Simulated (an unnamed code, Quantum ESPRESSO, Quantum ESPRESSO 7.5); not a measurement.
# Sr(100), 5 layers, one monolayer of Cl on top sites: vacuum level and surface dipole

How much energy does it take to lift an electron out of Sr(100), 5 layers, one monolayer of Cl on top sites, and how far do the settings matter?

Calculated with Quantum ESPRESSO 7.5; plane-wave DFT, PBE, GBRV ultrasoft pseudopotentials (geometry and cross-check by the unnamed code with PAW datasets; geometry under PBE).

## 1. The starting structure

The cell holds 6 atoms: 5 Sr and 1 Cl. Cell: a = 4.299 Å, b = 4.299 Å, c = 31.160 Å, α = 90.0°, β = 90.0°, γ = 90.0°. It derives from Sr. Vacuum lies along c.

This run has no spin polarisation although its electron count is odd. A spin-polarised state was not tried and may lie lower.

## 2. Geometry from the unnamed code

The geometry comes first, from a plane-wave PAW code, so that the later runs on this slab share one structure.

Input file input.yaml:

```yaml
crystal:
  lattice:
    - [4.2992092296, 0.0, 0.0]
    - [0.0, 4.2992092296, 0.0]
    - [0.0, 0.0, 31.16]
  atoms:
    - { symbol: Sr, position: [0.0, 0.0, 0.2663671374] }
    - { symbol: Sr, position: [0.5, 0.5, 0.363928113] }
    - { symbol: Sr, position: [0.0, 0.0, 0.4614890886] }
    - { symbol: Sr, position: [0.5, 0.5, 0.5590500642] }
    - { symbol: Sr, position: [0.0, 0.0, 0.6566110398] }
    - { symbol: Cl, position: [0.0, 0.0, 0.7519255456] }
kpoints:
  mp_grid: { grid: [6, 6, 1] }
hamiltonian:
  xc: pbe
scf:
  occupations: { method: fermi_dirac, width: 0.1 }
  convergence: { dr2_threshold: 1.0e-08 }
efield:
  axis: 3
  dipole_correction: true
  ramp_position: 0.97
  ramp_width: 0.04
relax:
  f_tol: 0.01
  constraints: [{ sites: [0, 1, 2] }]
output:
  write_potential: true
  write_density: true
  volumetric_format: npy
```

Launch:

```bash
dft run input.yaml --threads 4 --pin off --max-ram 8192MiB --backend cpu --events-out ev --progress --plain --runs-dir out
```

Numbers of over 12 decimals in the logs are rounded to 6 here.

The program printed:

```text
Engine: dft, x86_64-unknown-linux-gnu
Pseudopotentials: kind: paw
Pseudopotential: Sr, paw, valence charge 10, recommended cutoff 420 eV (normal), Sr.paw
Pseudopotential: Cl, paw, valence charge 7, recommended cutoff 420 eV (normal), Cl.paw
Functional definition: PBE
  parameter kappa = 0.804
  parameter beta = 0.066725
  exchange = pbe_x(kappa = kappa, mu = beta*pi^2/3)
  correlation = pbe_c(beta = beta)
Crystal: 6 atoms, lattice volume = 575.937 Å³
Basis set: ecut = 420 eV, 11209 PW (Γ), exchange–correlation on 60×60×432 points (8 copies of the dense FFT grid, shifted against one another)
Bands: 35, of which v1, the nominal top of the filled ones, is band 29 counted from 1 (28 counted from 0)
Symmetry: 8 space group operations
Space group: P4mm (ITA 99), of the structure as read, at distance tolerance 8.3e-5 Å
k-points: 10 of 36
Non-local potential: Sr, projectors of the file, l = 0: 3, l = 1: 2, l = 2: 2
Non-local potential: Cl, projectors of the file, l = 0: 2, l = 1: 2, l = 2: 2
PAW form: soft (Blöchl's): semilocal exchange-correlation on the pseudo side does not see the compensation charge
PAW one-centre angular grid: Sr, 110 points (default); XC on 64 Gauss nodes
PAW one-centre angular grid: Cl, 110 points (default); XC on 64 Gauss nodes
Initial density: superposition of atomic densities (neutral atoms: chi_scale 0, normalization atom), corrected by the library's trained network
Initial wavefunctions: pseudopotential atomic-orbital guess
Functional: x = pbe(κ = 0.804, μ = 0.219515), c = pbe(β = 0.066725)
SCF iter   1: F=—  HF=-18803.159349 eV  |F-HF|=—  |Δ(HF+E_count)|=         —  Δρ=4.43e-2  dr2=2.59e2  ethr=1.77e-3  p=-0.725 e·Å  D=-2.28e-1 V/Å  ΔV_dip=7.10 eV  dr2_dipole=2.41e2  V_vac-E_F(+/−)=8.92/1.82 eV  ⟨swp⟩=17.9  Hψ=6346  notcnv=0
efield: sawtooth ramp at fractional position 0.9700 (set: `efield.ramp_position`, or a place that a band, a saddle search or an elastic batch's reference lends), width 0.0400; the density the first Hamiltonian is built on has a dipole p = -0.725 e·Å; the dipole correction subtracts the counter field D = -2.28e-1 V/Å, which shifts the + side's vacuum level by +7.10 eV against the − side's; the planar-averaged density in the ramp window peaks in size at 8.2e-6 e/Å³
automatic band count: the SCF goes on with 41 bands, as 35 were too few: the levels above may hold too much charge
preconditioner: auto → LDOS  [metal: Δε(μ)=0.006 eV  Ē_g=2.046 eV  σ=0.100 eV  W_gap=0.01  n_scr=62 (ndim 8)  ℏωp=6.0 eV  f_vac=0.402  D(μ)=17.43/eV (n_scr^D=142)  β→1.0]
SCF iter   2: F=—  HF=-18801.784610 eV  |F-HF|=—  |Δ(HF+E_count)|=    1.37e0  Δρ=1.89e-2  dr2=6.44e0  ethr=1.77e-3  p=-0.674 e·Å  D=-2.12e-1 V/Å  ΔV_dip=6.60 eV  dr2_dipole=5.46e0  V_vac-E_F(+/−)=8.81/2.21 eV  ⟨swp⟩=2.9  Hψ=726  notcnv=0
SCF iter   3: F=—  HF=-18801.641573 eV  |F-HF|=—  |Δ(HF+E_count)|=   1.43e-1  Δρ=1.37e-2  dr2=1.92e1  ethr=1.77e-3  p=-0.649 e·Å  D=-2.04e-1 V/Å  ΔV_dip=6.36 eV  dr2_dipole=1.48e1  V_vac-E_F(+/−)=8.58/2.23 eV  ⟨swp⟩=2.0  Hψ=533  notcnv=0  recentre
SCF iter   4: F=—  HF=-18801.534077 eV  |F-HF|=—  |Δ(HF+E_count)|=   1.07e-1  Δρ=7.61e-3  dr2=5.08e-1  ethr=1.77e-3  p=-0.645 e·Å  D=-2.03e-1 V/Å  ΔV_dip=6.32 eV  dr2_dipole=3.69e-1  V_vac-E_F(+/−)=8.59/2.27 eV  ⟨swp⟩=1.1  Hψ=484  notcnv=0
SCF iter   5: F=—  HF=-18801.494587 eV  |F-HF|=—  |Δ(HF+E_count)|=   3.95e-2  Δρ=2.93e-3  dr2=1.11e-1  ethr=8.91e-4  p=-0.606 e·Å  D=-1.90e-1 V/Å  ΔV_dip=5.93 eV  dr2_dipole=1.78e-2  V_vac-E_F(+/−)=8.41/2.48 eV  ⟨swp⟩=2.5  Hψ=470  notcnv=0
SCF iter   6: F=—  HF=-18801.483039 eV  |F-HF|=—  |Δ(HF+E_count)|=   1.15e-2  Δρ=7.87e-4  dr2=2.34e-2  ethr=1.95e-4  p=-0.585 e·Å  D=-1.84e-1 V/Å  ΔV_dip=5.72 eV  dr2_dipole=4.61e-3  V_vac-E_F(+/−)=8.32/2.59 eV  ⟨swp⟩=2.1  Hψ=512  notcnv=0
SCF iter   7: F=—  HF=-18801.482115 eV  |F-HF|=—  |Δ(HF+E_count)|=   9.24e-4  Δρ=3.64e-4  dr2=7.55e-3  ethr=4.10e-5  p=-0.582 e·Å  D=-1.83e-1 V/Å  ΔV_dip=5.70 eV  dr2_dipole=6.63e-3  V_vac-E_F(+/−)=8.29/2.59 eV  ⟨swp⟩=1.1  Hψ=443  notcnv=0
SCF iter   8: F=—  HF=-18801.481933 eV  |F-HF|=—  |Δ(HF+E_count)|=   1.82e-4  Δρ=2.29e-4  dr2=2.00e-3  ethr=1.32e-5  p=-0.583 e·Å  D=-1.83e-1 V/Å  ΔV_dip=5.71 eV  dr2_dipole=2.19e-3  V_vac-E_F(+/−)=8.29/2.57 eV  ⟨swp⟩=1.0  Hψ=426  notcnv=0
SCF iter   9: F=—  HF=-18801.481869 eV  |F-HF|=—  |Δ(HF+E_count)|=   6.39e-5  Δρ=1.22e-4  dr2=3.05e-4  ethr=3.52e-6  p=-0.586 e·Å  D=-1.84e-1 V/Å  ΔV_dip=5.73 eV  dr2_dipole=2.77e-4  V_vac-E_F(+/−)=8.29/2.56 eV  ⟨swp⟩=1.1  Hψ=415  notcnv=0
SCF iter  10: F=—  HF=-18801.481854 eV  |F-HF|=—  |Δ(HF+E_count)|=   1.51e-5  Δρ=3.52e-5  dr2=2.65e-5  ethr=5.35e-7  p=-0.587 e·Å  D=-1.84e-1 V/Å  ΔV_dip=5.75 eV  dr2_dipole=1.64e-5  V_vac-E_F(+/−)=8.29/2.54 eV  ⟨swp⟩=2.0  Hψ=441  notcnv=0
SCF iter  11: F=—  HF=-18801.481782 eV  |F-HF|=—  |Δ(HF+E_count)|=   7.17e-5  Δρ=1.72e-5  dr2=1.21e-5  ethr=4.65e-8  p=-0.587 e·Å  D=-1.84e-1 V/Å  ΔV_dip=5.75 eV  dr2_dipole=8.07e-6  V_vac-E_F(+/−)=8.29/2.54 eV  ⟨swp⟩=2.2  Hψ=511  notcnv=0
SCF iter  12: F=—  HF=-18801.481779 eV  |F-HF|=—  |Δ(HF+E_count)|=   3.63e-6  Δρ=2.89e-6  dr2=4.64e-7  ethr=2.12e-8  p=-0.587 e·Å  D=-1.84e-1 V/Å  ΔV_dip=5.75 eV  dr2_dipole=3.33e-7  V_vac-E_F(+/−)=8.29/2.54 eV  ⟨swp⟩=1.9  Hψ=419  notcnv=0
SCF iter  13: F=—  HF=-18801.481882 eV  |F-HF|=—  |Δ(HF+E_count)|=   1.04e-4  Δρ=8.46e-7  dr2=1.65e-8  ethr=8.13e-10  p=-0.587 e·Å  D=-1.84e-1 V/Å  ΔV_dip=5.75 eV  dr2_dipole=2.14e-9  V_vac-E_F(+/−)=8.29/2.54 eV  ⟨swp⟩=2.4  Hψ=566  notcnv=0
SCF iter  14: F=-18801.481882 eV  HF=-18801.481882 eV  |F-HF|=5.86e-10  |Δ(HF+E_count)|=   3.60e-9  Δρ=2.73e-7  dr2=6.86e-10  ethr=1.75e-11  p=-0.587 e·Å  D=-1.84e-1 V/Å  ΔV_dip=5.75 eV  dr2_dipole=1.19e-13  V_vac-E_F(+/−)=8.29/2.54 eV  ⟨swp⟩=11.6  Hψ=3002  notcnv=0
SCF 1 converged in 14 iterations: F = -18801.481882 eV  dr2 = 6.86e-10
  greatest PAW one-centre occupation: 0.988 electrons in one spin orbital (limit 2), on the Sr atom at site 0 (counted from 0), in its partial waves of l = 0
relax step   1: F+E_penalty+E_count = -18801.48188242 eV  Δ(F+E_penalty+E_count) = +0.000e0 eV  max|allowed force component| = 1.977e0 eV/Å  Δτ_max = 0.0000 Å  (14 SCF iters, accepted)
Bands: 41, of which v1, the nominal top of the filled ones, is band 29 counted from 1 (28 counted from 0)
Initial density: handed on by an earlier stage of this run
Initial wavefunctions: those handed on with the density
iter 1 solved again at ethr=3.10e-4 eV; its pass at ethr=3.10e-3 eV (dr2=1.77e-1 eV) is discarded
[...]
SCF iter  10: F=—  HF=-18801.922273 eV  |F-HF|=—  |Δ(HF+E_count)|=   1.02e-8  Δρ=8.20e-7  dr2=1.02e-8  ethr=1.75e-11  p=-0.436 e·Å  D=-1.37e-1 V/Å  ΔV_dip=4.27 eV  dr2_dipole=1.57e-9  V_vac-E_F(+/−)=6.82/2.55 eV  ⟨swp⟩=11.4  Hψ=2940  notcnv=0
SCF iter  11: F=-18801.922273 eV  HF=-18801.922273 eV  |F-HF|=1.15e-9  |Δ(HF+E_count)|=   3.27e-9  Δρ=3.71e-7  dr2=1.81e-9  ethr=1.75e-11  p=-0.436 e·Å  D=-1.37e-1 V/Å  ΔV_dip=4.27 eV  dr2_dipole=1.96e-10  V_vac-E_F(+/−)=6.82/2.55 eV  ⟨swp⟩=10.5  Hψ=2504  notcnv=0
SCF 3 converged in 11 iterations: F = -18801.922273 eV  dr2 = 1.81e-9
relax step   3: F+E_penalty+E_count = -18801.92227270 eV  Δ(F+E_penalty+E_count) = +3.026e-2 eV  max|allowed force component| = 2.829e0 eV/Å  Δτ_max = 0.1950 Å  (11 SCF iters, rejected (line search))
[...]
relax step   4: F+E_penalty+E_count = -18802.05792029 eV  Δ(F+E_penalty+E_count) = -1.054e-1 eV  max|allowed force component| = 1.162e0 eV/Å  Δτ_max = 0.0975 Å  (18 SCF iters, accepted)
[...]
relax step   5: F+E_penalty+E_count = -18802.12877098 eV  Δ(F+E_penalty+E_count) = -7.085e-2 eV  max|allowed force component| = 6.077e-1 eV/Å  Δτ_max = 0.0973 Å  (10 SCF iters, accepted)
[...]
relax step   6: F+E_penalty+E_count = -18802.14571574 eV  Δ(F+E_penalty+E_count) = -1.694e-2 eV  max|allowed force component| = 1.210e-1 eV/Å  Δτ_max = 0.1086 Å  (10 SCF iters, accepted)
[...]
relax step   7: F+E_penalty+E_count = -18802.14711556 eV  Δ(F+E_penalty+E_count) = -1.400e-3 eV  max|allowed force component| = 8.158e-3 eV/Å  Δτ_max = 0.0441 Å  (9 SCF iters, accepted)
SCF iter   1: F=—  HF=-18802.147211 eV  |F-HF|=—  |Δ(HF+E_count)|=         —  Δρ=2.97e-4  dr2=2.49e-3  ethr=8.83e-5  p=-0.519 e·Å  D=-1.63e-1 V/Å  ΔV_dip=5.08 eV  dr2_dipole=9.11e-4  V_vac-E_F(+/−)=7.63/2.54 eV  ⟨swp⟩=2.4  Hψ=758  notcnv=0
efield: sawtooth ramp at fractional position 0.9700 (set: `efield.ramp_position`, or a place that a band, a saddle search or an elastic batch's reference lends), width 0.0400; the density the first Hamiltonian is built on has a dipole p = -0.519 e·Å; the dipole correction subtracts the counter field D = -1.63e-1 V/Å, which shifts the + side's vacuum level by +5.08 eV against the − side's; the planar-averaged density in the ramp window peaks in size at 1.2e-6 e/Å³
preconditioner: auto → LDOS  [metal: Δε(μ)=0.032 eV  Ē_g=2.645 eV  σ=0.100 eV  W_gap=0.08  n_scr=62 (ndim 8)  ℏωp=6.0 eV  f_vac=0.406  D(μ)=6.31/eV (n_scr^D=12)  β→1.0]
SCF iter   2: F=—  HF=-18802.147439 eV  |F-HF|=—  |Δ(HF+E_count)|=   2.28e-4  Δρ=2.74e-4  dr2=1.51e-3  ethr=4.36e-6  p=-0.520 e·Å  D=-1.63e-1 V/Å  ΔV_dip=5.09 eV  dr2_dipole=1.25e-4  V_vac-E_F(+/−)=7.64/2.55 eV  ⟨swp⟩=2.1  Hψ=597  notcnv=0
SCF iter   3: F=—  HF=-18802.147188 eV  |F-HF|=—  |Δ(HF+E_count)|=   2.51e-4  Δρ=5.41e-5  dr2=4.15e-5  ethr=2.64e-6  p=-0.519 e·Å  D=-1.63e-1 V/Å  ΔV_dip=5.08 eV  dr2_dipole=1.10e-5  V_vac-E_F(+/−)=7.62/2.55 eV  ⟨swp⟩=2.0  Hψ=504  notcnv=0
SCF iter   4: F=—  HF=-18802.147100 eV  |F-HF|=—  |Δ(HF+E_count)|=   8.84e-5  Δρ=1.77e-5  dr2=6.58e-6  ethr=7.28e-8  p=-0.519 e·Å  D=-1.63e-1 V/Å  ΔV_dip=5.08 eV  dr2_dipole=1.75e-6  V_vac-E_F(+/−)=7.63/2.55 eV  ⟨swp⟩=2.7  Hψ=519  notcnv=0
SCF iter   5: F=—  HF=-18802.147161 eV  |F-HF|=—  |Δ(HF+E_count)|=   6.08e-5  Δρ=7.46e-6  dr2=1.29e-6  ethr=1.16e-8  p=-0.519 e·Å  D=-1.63e-1 V/Å  ΔV_dip=5.08 eV  dr2_dipole=5.60e-7  V_vac-E_F(+/−)=7.63/2.55 eV  ⟨swp⟩=2.0  Hψ=490  notcnv=0
SCF iter   6: F=—  HF=-18802.147161 eV  |F-HF|=—  |Δ(HF+E_count)|=   8.66e-8  Δρ=2.01e-6  dr2=7.64e-8  ethr=2.27e-9  p=-0.519 e·Å  D=-1.63e-1 V/Å  ΔV_dip=5.08 eV  dr2_dipole=3.38e-9  V_vac-E_F(+/−)=7.63/2.55 eV  ⟨swp⟩=2.0  Hψ=501  notcnv=0
SCF iter   7: F=-18802.147161 eV  HF=-18802.147161 eV  |F-HF|=3.96e-9  |Δ(HF+E_count)|=   7.64e-9  Δρ=7.17e-7  dr2=6.18e-9  ethr=1.75e-11  p=-0.519 e·Å  D=-1.63e-1 V/Å  ΔV_dip=5.08 eV  dr2_dipole=2.38e-11  V_vac-E_F(+/−)=7.63/2.55 eV  ⟨swp⟩=12.0  Hψ=2993  notcnv=0
SCF 8 converged in 7 iterations: F = -18802.147161 eV  dr2 = 6.18e-9
relax step   8: F+E_penalty+E_count = -18802.14716090 eV  Δ(F+E_penalty+E_count) = -4.534e-5 eV  max|allowed force component| = 2.897e-3 eV/Å  Δτ_max = 0.0131 Å  (7 SCF iters, accepted)
NSCF: frozen V_eff on 10 k-points
the band table was solved once a step of the walk had ended and its energy, with any forces and stress, was formed, with the checks that follow a solve (2297 applications of the Hamiltonian). They found nothing against the state; the energy, forces and stress were not computed again (output.eigenvalues in the input reference)
WARN: The output density's exchange-correlation potential varies sharply where the density is thin. Do not read a vacuum level from v_tot or v_xc, or from such a field of the output density. On a cell that repeats whose density bears no net charge and no dipole along the vacuum's axis use v_es (v_loc + v_h of the components); under efield.dipole_correction with no amplitude use v_es + v_field, which holds any externa [...]
SCF converged after 7 iterations
Free energy (F): -18802.147161 eV
Harris-Foulkes:  -18802.147161 eV  (|F-HF|=3.96e-9)
Internal energy: -18801.937188 eV  (E = F + TS)
E sigma→0 (E₀):  -18802.042174 eV
Entropy (-TS):   -0.209973 eV (-34.996 meV/atom)
Fermi energy:    0.091090 eV
Dipole field:    D = -0.163123 V/Å  (p = -0.519192 e·Å, saw-weighted, corrected)
Work function:   Φ+ = 7.6284 eV   Φ− = 2.5454 eV
Levels:          The Fermi level and band energies are counted from a zero that moves with the ramp; work functions are not
--- Per-component energies (eV) ---
  E_band       = -960.186497
  E_kinetic    = 1368.249142
  E_local      = -20197.970577  (includes V_loc(G=0)·N_el)
  E_nonlocal   = 1042.120009
  E_hartree    = 8971.334367
  E_xc         = -962.796655
  E_vxc        = -917.540387  (∫ρ·V_xc dr)
  E_paw        = -14132.709610  (= ΣΔE_a)
  E_vpaw       = -200.195442  (= ΣTr[D̂ρ^β])
  E_aug_tail   = 0.000085  (compensation charges beyond the density's cutoff)
  E_efield     = 0.042346  (sawtooth field / dipole correction)
  E_vefield    = 2.479033  (∫n·V_field dr)
  E_ewald      = 5109.793705
  E_smearing   = -0.209973  (= −TS)
  E_closure    = -0.000000  (closes the sum)
  Σ components = -18802.147161   (vs F -18802.147161, Δ=0.00e0)
--- Forces (eV/Å), atoms counted from 1 ---
  atom   1  Sr     0.00000000     0.00000000     0.07940733
  atom   2  Sr     0.00000000     0.00000000    -0.06636933
  atom   3  Sr     0.00000000     0.00000000    -0.01472398
  atom   4  Sr     0.00000000     0.00000000     0.00087232
  atom   5  Sr     0.00000000     0.00000000    -0.00209632
  atom   6  Cl    -0.00000000     0.00000000     0.00289687
  max |Σ_I F_I| component: 1.31e-5 eV/Å
--- Band table (eV; the first three rows and the last of 10) ---
  k-point 0: bands = [... 25 lower, -1.1014, -0.9281, -0.9281, -0.4905, 0.5538, 0.5714, 0.8707, 1.3988, ... 8 higher]
  k-point 1: bands = [... 25 lower, -1.1202, -0.9130, -0.8978, -0.2370, 0.5377, 0.6724, 0.8236, 1.2711, ... 8 higher]
  k-point 2: bands = [... 25 lower, -1.1001, -0.8822, -0.4329, 0.0607, 0.3075, 0.3957, 0.7609, 0.9276, ... 8 higher]
  k-point 9: bands = [... 25 lower, -0.3107, 0.0428, 0.0958, 0.5069, 0.5069, 0.6506, 0.6506, 0.7691, ... 8 higher]
--- Relaxed structure (8 steps of the walk, 7 accepted, 0 SCFs on fresh bases) ---
  F+E_penalty+E_count = -18802.14716090 eV   max|allowed force component| = 2.897e-3 eV/Å
  atoms:
    - { symbol: Sr, position: [0.0, 0.0, 0.2663671374] }
    - { symbol: Sr, position: [0.5, 0.5, 0.363928113] }
    - { symbol: Sr, position: [0.0, 0.0, 0.4614890886] }
    - { symbol: Sr, position: [0.5, 0.5, 0.559452] }
    - { symbol: Sr, position: [0, 0.0, 0.666387] }
    - { symbol: Cl, position: [0, 0.0, 0.746403] }
```

The job ended after 40 s (4 threads of Intel Xeon 6975P-C (Granite Rapids), shared host; peak memory 0.97 GiB).

Relaxation path:

```
step  energy less that of the first step (eV)  largest force component (eV/Å)
   1                                   0.0000                          1.9770
   2                                  -0.4706                          1.5672
   3                                  -0.4404                          2.8294
   4                                  -0.5760                          1.1622
   5                                  -0.6469                          0.6077
   6                                  -0.6638                          0.1210
   7                                  -0.6652                          0.0082
   8                                  -0.6653                          0.0029
```

Relaxation step 3 was tried and not accepted.

Forces are held to the 8 operations that the run works with; a distortion that breaks them can't arise in this run.

The atoms that moved most (Å):

```
atom     dx     dy      dz  length
 Sr5  0.000  0.000   0.305   0.305
 Cl6  0.000  0.000  -0.172   0.172
 Sr4  0.000  0.000   0.013   0.013
```

Final coordinates:

```xyz
6
Lattice="4.2992 0.0000 0.0000 0.0000 4.2992 0.0000 0.0000 0.0000 31.1600" Properties=species:S:1:pos:R:3
Sr    0.0000    0.0000    8.3000
Sr    2.1496    2.1496   11.3400
Sr    0.0000    0.0000   14.3800
Sr    2.1496    2.1496   17.4325
Sr    0.0000    0.0000   20.7646
Cl    0.0000    0.0000   23.2579
```

The relaxation lowers the energy by 111 meV an atom. Held were the atoms numbered 1, 2 and 3; the forces quoted are those on the free ones.

Numbers from this step:

| Quantity | Value |
| --- | --- |
| free energy | -18802.1472 eV |
| energy at zero smearing | -18802.0422 eV |
| smearing term TS | 0.2100 eV |
| Fermi energy | 0.09109 eV |
| symmetry operations | 8 |
| work function of the upper face | 7.628 eV |
| work function of the lower face | 2.545 eV |
| dipole along the normal | -0.5192 e·Å |

(Continued in part 2 of 6.)

[Logs are printed without paths, hosts, clocks, repeated set-up lines and the standing remarks that a program may print on its own settings, such as how far it seeks lower states.]

[Hosts, paths, dates, database ids (printed as entryN), source tags and the programs' standing remarks are cut or masked in the printed files.]

[Maps of the electrostatic potential energy from the unnamed code leave out the sawtooth potential of an applied field or a dipole correction, so their vacuum need not be flat; planar profiles and work functions include it.]
